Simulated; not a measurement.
# MoSi2N4/MoSi2N4 (MoSi2N4 type multilayer): the gap up the ladder of methods, part 2 of 2

Wanted: a ladder of band gaps for MoSi2N4/MoSi2N4 (MoSi2N4 type multilayer), cheapest first.

Density functionals, hybrids and G0W0, plane waves, PAW. Known limits of the many-body steps: not at the basis limit; coarse mesh for a sheet; no spin-orbit coupling.

So far. Step 2 (PBEsol on the 9×9×1 mesh): The gap is indirect, with the least direct gap 0.47 eV higher. Step 3 (PBEsol+SOC on the 9×9×1 mesh): The gap is that of PBEsol.

**4. HSE06 on the 9×9×1 mesh**

HSE06 mixes in a quarter of exact exchange at short range. Exchange couples all pairs of k points, which makes a full band path dear, so levels are read on the mesh and at chosen points.

This step: DFT, HSE06, plane waves, PAW; PAW set soft_1.

input.yaml

```yaml
crystal:
  lattice:
    - [2.8792076796, 0.0, 0.0]
    - [-1.4396038398, 2.4934669933, 0.0]
    - [0.0, 0.0, 56.4]
  atoms:
    - { symbol: Mo, position: [0.0, 0.0, 0.4147479576] }
    - { symbol: "N", position: [0.3333333333, 0.6666666667, 0.4366006737] }
    - { symbol: "N", position: [0.3333333333, 0.6666666667, 0.3928771717] }
    - { symbol: Si, position: [0.3333333333, 0.6666666667, 0.4673375125] }
    - { symbol: Si, position: [0.3333333333, 0.6666666667, 0.362112099] }
    - { symbol: "N", position: [0.6666666667, 0.3333333333, 0.476213252] }
    - { symbol: "N", position: [0.6666666667, 0.3333333333, 0.353048852] }
    - { symbol: Mo, position: [0.0, 0.0, 0.5852520424] }
    - { symbol: "N", position: [0.6666666667, 0.3333333333, 0.6071228283] }
    - { symbol: "N", position: [0.6666666667, 0.3333333333, 0.5633993263] }
    - { symbol: Si, position: [0.6666666667, 0.3333333333, 0.637887901] }
    - { symbol: Si, position: [0.6666666667, 0.3333333333, 0.5326624875] }
    - { symbol: "N", position: [0.3333333333, 0.6666666667, 0.646951148] }
    - { symbol: "N", position: [0.3333333333, 0.6666666667, 0.523786748] }
  periodic: [true, true, false]
kpoints:
  mp_grid: { grid: [9, 9, 1] }
  band_path:
    path: [[0.0, 0.0, 0.0], [0.5, 0.0, 0.0], [0.3333333333, 0.3333333333, 0.0]]
    npoints: 1
hamiltonian:
  xc: hse06
  pseudopotentials: { kind: paw, paw: { folder: soft_1 } }
scf:
  occupations: { method: fixed }
  n_extra_bands: 8
output:
  eigenvalues: true
```

Command:

```sh
$ dft run input.yaml --threads 2 --pin off --max-ram 92160MiB --backend cuda --events-out ev --progress --plain --runs-dir out --devices 1 --max-vram 13GiB
```

Numbers of over 12 decimals in the logs are rounded to 6 here.

The program printed:

```text
[...]
GPUs: using 1 of 1 available (devices: 1).
[...]
davidson cushion auto → on  (no smearing: the cushion is to keep the highest requested band from converging to the state above it; pin scf.eigensolver.cushion to override)
[...]
GPU FFT provider: cuFFT
GPU libraries: cuBLAS 13.8.2, cuFFT 12.4.0, cuSOLVER 12.3.4
Crystal: 14 atoms, lattice volume = 404.907 Å³
Basis set: ecut = 420 eV, 7917 PW (Γ)
[...]
k-point 0: bands = [... 38 lower, -8.8623, -8.2384, -5.9631, -5.8482, -2.1686, -2.1686, -2.1674, -2.1674, ... 4 higher]
  k-point 1: bands = [... 38 lower, -8.5558, -8.2079, -6.2537, -6.2016, -2.3652, -2.2901, -2.2228, -2.2224, ... 4 higher]
  k-point 2: bands = [... 38 lower, -8.7382, -8.3371, -7.0459, -7.0267, -2.3224, -2.2961, -2.2940, -2.2223, ... 4 higher]
  k-point 11: bands = [... 38 lower, -8.6523, -8.6523, -6.2334, -6.2334, -3.6009, -3.6009, -0.6737, -0.6737, ... 4 higher]
  the weakly bound empty levels are not read free of the cell's end (exact_exchange)
[key lines of the parts left out:]
Free energy (F): -15545.818120 eV
Fermi energy:    -5.848185 eV
```

The job ended after 81 s (1 × NVIDIA H100 80GB HBM3 (shared by 6 runs) with 2 threads of AMD EPYC 7R13 (Zen 3), shared host; peak memory 2.5 GiB).

Numbers from this step:

```yaml
gap: 2.247 eV
valence_top_at: Γ
conduction_bottom_at: K
least_direct_gap: 2.632 eV
ionisation_potential_top_face: 5.848 eV
electron_affinity_top_face: 3.601 eV
```

The gap stands +0.57 eV against PBEsol.

**5. G0W0@PBEsol, 9×9×1 mesh, 481 empty bands, screening to 65 eV, PAW set soft_1 files**

G0W0 replaces the xc potential by the self-energy, built once from these orbitals. Only a window of levels is corrected, while the sums run over the empty bands that the input names. This step takes PAW set soft_1 files.

This step: G0W0 on PBEsol, plane waves, PAW; PAW set soft_1.

Edit input.yaml of step 4 so:

```diff
@@ -23,12 +23,13 @@
   mp_grid: { grid: [9, 9, 1] }
-  band_path:
-    path: [[0.0, 0.0, 0.0], [0.5, 0.0, 0.0], [0.3333333333, 0.3333333333, 0.0]]
-    npoints: 1
 hamiltonian:
-  xc: hse06
-  pseudopotentials: { kind: paw, paw: { folder: soft_1 } }
+  xc: pbesol
+  pseudopotentials: { kind: paw, paw: { folder: soft_1 }, xc_functional: pbe }
 scf:
   occupations: { method: fixed }
-  n_extra_bands: 8
-output:
-  eigenvalues: true
+  convergence: { dr2_threshold: 1.0e-10 }
+gw:
+  n_empty_bands: 481
+  ecut_chi: 65.0
+  qp_bands: [v4, c4]
+  qp_kpoints: band_edges
+  screening: { model: contour_deformation }
```

The program printed:

```text
GPUs: using 1 of 1 available (devices: 1).
[...]
GPU FFT provider: cuFFT
GPU libraries: cuBLAS 13.8.2, cuFFT 12.4.0, cuSOLVER 12.3.4
Crystal: 14 atoms, lattice volume = 404.907 Å³
Basis set: ecut = 420 eV, 7917 PW (Γ)
Bands: 56, of which v1, the nominal top of the filled ones, is band 42 counted from 1 (41 counted from 0)
Symmetry: 12 space group operations
[...]
k-points: 12 of 81
[...]
0    46     -2.5550   -15.1881    -3.9081   -20.2096  0.7563    -1.4153    -1.4415  root
[...]
11    43     -3.6434   -17.2534    -3.2664   -21.5714  0.7613    -2.5742    -2.5918  root
    11    44     -3.6434   -17.2534    -3.2664   -21.5714  0.7613    -2.5742    -2.5918  root
    11    45     -1.2085   -15.9968    -5.1697   -22.2772  0.7349    -0.0542    -0.0978  root
    11    46     -1.2085   -15.9968    -5.1697   -22.2772  0.7349    -0.0542    -0.0978  root
[key lines of the parts left out:]
SCF converged after 16 iterations
Free energy (F): -15323.845399 eV
Fermi energy:    -5.320020 eV
```

Run time: 2 min. Hardware: 1 × NVIDIA H100 80GB HBM3 (shared by 6 runs) with 2 threads; peak memory 2.6 GiB.

Numbers from this step:

* bands summed: 523
* plane waves in the screening matrix: 429
* G0W0 gap on the mesh: 2.466 eV
* k of the valence top: 0, 0, 0
* k of the conduction bottom: 0.3333, 0.3333, 0
* starting gap on the mesh: 1.677 eV
* least direct G0W0 gap on the computed points: 2.874 eV

The gap on the mesh goes from 1.68 eV to 2.47 eV, a correction of +0.79 eV. Between the two edge states, bare exchange in place of the xc potential would open the gap by 5.39 eV, and correlation takes back 4.60 eV.

**6. The ladder**

Times are wall times on 1 × NVIDIA H100 80GB HBM3 (shared by 6 runs) with 2 threads of AMD EPYC 7R13 (Zen 3), shared host, good to a factor of about two. G0W0 rows are gaps on the mesh, lowered by the amount that the mesh misses the start's edges, a rough step that assumes the same correction there, and left as they are where G0W0 moved an edge. Each GW time includes its own self-consistent start, and the row with a band path holds that path's cost.

| level | mesh | empty bands, cutoff | gap (eV) | least direct gap (eV) | time |
| --- | --- | --- | --- | --- | --- |
| PBEsol | 9×9×1 | - | 1.68 | 2.14 | 11 s |
| PBEsol+SOC | 9×9×1 | - | 1.67 | 2.08 | 14 s |
| HSE06 | 9×9×1 | - | 2.25 | 2.63 | 81 s |
| G0W0@PBEsol | 9×9×1 | 481, 65 eV | 2.47 | - | 2 min |

**7. Results**

```yaml
pbesol: 1.68 eV
pbesol_soc: 1.67 eV
hse06: 2.25 eV
g0w0_pbesol: 2.47 eV (523 bands)
how_g0w0_is_read: gap on the mesh, lowered by the amount that the mesh misses the start's edges, a rough step that assumes the same correction there
known_limits: not at the basis limit; coarse mesh for a sheet; no spin-orbit coupling
```

In words: The lowest rung within 0.25 eV of G0W0@PBEsol is HSE06 (2.25 eV). Of the functionals, HSE06 lies nearest G0W0@PBEsol (−0.22 eV). Spin-orbit coupling changes the PBEsol gap by −0.002 eV; only rows marked SOC hold it. Bands and cutoff are finite, so the gap is not at the basis limit. The miss can reach some tenths of an eV and take either sign; the mesh is an error of its own. The mesh in the plane is coarse for a sheet; gap and any exciton binding can still move on denser ones.

[Paths, hosts, dates, memory and timing lines, banners, echoed tables and standing remarks are left out of the program output.]

[Logs are printed without paths, hosts, clocks, repeated set-up lines and the standing remarks that a program may print on its own settings, such as how far it seeks lower states.]

[Runs of the session that timed out or met a known fault of the program may be left out.]

[Cells called generated may have been cut or substituted from an entry of the Crystallography Open Database or the Materials Project.]

[Hosts, paths, dates, database ids (printed as entryN), source tags and the programs' standing remarks are cut or masked in the printed files.]
